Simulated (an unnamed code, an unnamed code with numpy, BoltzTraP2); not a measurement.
# Ba2SeO (invented, CuAu-ordered zincblende type): electron mobility, acoustic against temperature, fitted and tested on a withheld row

System: Ba2SeO (invented, CuAu-ordered zincblende type), 1 O, 1 Se and 2 Ba in the cell, space group P-4m2. Cell as run: a = 4.679, b = 4.679, c = 6.491 Å, angles 90.0, 90.0, 90.0°, 4 atoms. From the study “Ba2SeO (invented, CuAu-ordered zincblende type): polar coupling, polarons and model mobilities”.

Method: DFT PBE, scalar-relativistic, plane waves, PAW (unnamed code). Settings shared by all rows: cutoff 420 eV. The relaxation-time mobilities include in-scattering, computed again from the inputs after a first pass without it. The continuum model cannot tell whether a carrier traps itself on a few atoms, as holes do in many halides and oxides. Two models stand side by side: the polaron model dresses the carrier and counts polar modes alone, while the relaxation-time model keeps the bare mass and adds acoustic and impurity scattering, so their mobilities need not agree. Hellwarth's formula also reads low where kT is well under the phonon energy, by about 3kT/2ħω. These are closed-form models on parabolic, isotropic bands, good for trends.

Models at n = N_ionised = 1e16 cm^-3; no intervalley or optical deformation scattering.

The table, with one value held back:

```
temperature (K)  electron mobility, acoustic (cm²/Vs)
            100                                 20900
            150                                 11400
            200                                  7410
            300                                     ?
            400                                  2620
            500                                  1880
            700                                  1130
```

Fit the rows given and predict the electron mobility, acoustic at temperature = 300 K.

**Law.** Phonon-limited mobilities often follow a power of the temperature over a limited range, a straight line of ln μ against ln T. Only rows from 200 K up are used. In symbols, ln μ = c0 + c1 ln T, with electron mobility, acoustic in cm²/Vs.

**Fit.** Least squares on 4 rows: the means are 6.01388 for ln T and 7.83763 for ln μ; the sums about the means are Sxx = 0.841449 and Sxy = -1.26236. So c1 = Sxy/Sxx = -1.5002 and c0 = 7.83763 − c1 × 6.01388 = 16.86.

```
temperature (K)    ln T    ln μ  computed     fit  computed − fit
            200  5.2983  8.9106      7410  7416.7            -6.7
            400  5.9915  7.8709      2620  2621.6            -1.6
            500  6.2146  7.5390      1880  1875.9             4.1
            700  6.5511  7.0300      1130  1132.3            -2.3
```

The exponent is c1 = -1.5, so μ goes as T^-1.5 over this range. This recovers the T^(−3/2) law that the deformation-potential formula has built in.

**Prediction.** At temperature = 300 K, ln T = 5.7038, the fit gives ln μ = 8.3032, so the law predicts 4036.6 cm²/Vs. The computed value is 4040 cm²/Vs, 3.4 above the prediction (0.1 % of it). The row lies between fitted rows, so this is an interpolation.

Wall times in the study that this comes from, which may hold more runs than are used here (Ba2SeO, 4 atoms), all on 2 threads of Intel Xeon Platinum 8488C (Sapphire Rapids), shared host:

| program | run | level | k-mesh | cutoff | dense mesh | runs | wall time |
| --- | --- | --- | --- | --- | --- | --- | --- |
| unnamed code | SCF | PBE | 4×4×4 | 420 eV | – | 1 | 3.7 s |
| unnamed code | cell relaxation | PBE | 4×4×4 | 420 eV | – | 1 | 19 s |
| unnamed code | cell relaxation | PBE | 6×6×4 | 420 eV | – | 2 | 31 to 35 s each |
| unnamed code | SCF, dense-mesh levels and bands, from a saved state | PBE | 6×6×4 | 420 eV | 12×12×10 | 1 | 22 s |
| unnamed code | SCF and states at listed k-points, from a saved state | PBE | 6×6×4 | 420 eV | – | 3 | 4.9 to 18 s each |
| BoltzTraP2 | BoltzTraP2 interpolation and integration | PBE | – | – | 12×12×10 | 1 | 3.7 s |
| unnamed code | relaxation of atoms and states at listed k-points | PBE | 6×6×4 | 420 eV | – | 6 | 17 to 25 s each |
| unnamed code | SCF | PBE | 6×6×4 | 420 eV | – | 1 | 4.5 s |
| unnamed code | DFPT phonons | PBE | 6×6×4 | 420 eV | – | 1 | 1.9 min |
| unnamed code | SCF | PBE, spin-orbit | 6×6×4 | 420 eV | – | 1 | 27 s |
| unnamed code | SCF, dense-mesh levels and bands, from a saved state | PBE, spin-orbit | 6×6×4 | 420 eV | 12×12×8 | 1 | 2.4 min |
| unnamed code | SCF and states at listed k-points, from a saved state | PBE, spin-orbit | 6×6×4 | 420 eV | – | 3 | 34 s to 2.3 min each |
| BoltzTraP2 | BoltzTraP2 interpolation and integration | PBE, spin-orbit | – | – | 12×12×8 | 1 | 3.8 s |

[Launcher and loader lines and one remark on files are left out of these logs.]

[Logs are printed without paths, hosts, clocks, repeated set-up lines and the standing remarks that a program may print on its own settings, such as how far it seeks lower states.]

[Hosts, paths, dates, database ids (printed as entryN), source tags and the programs' standing remarks are cut or masked in the printed files.]
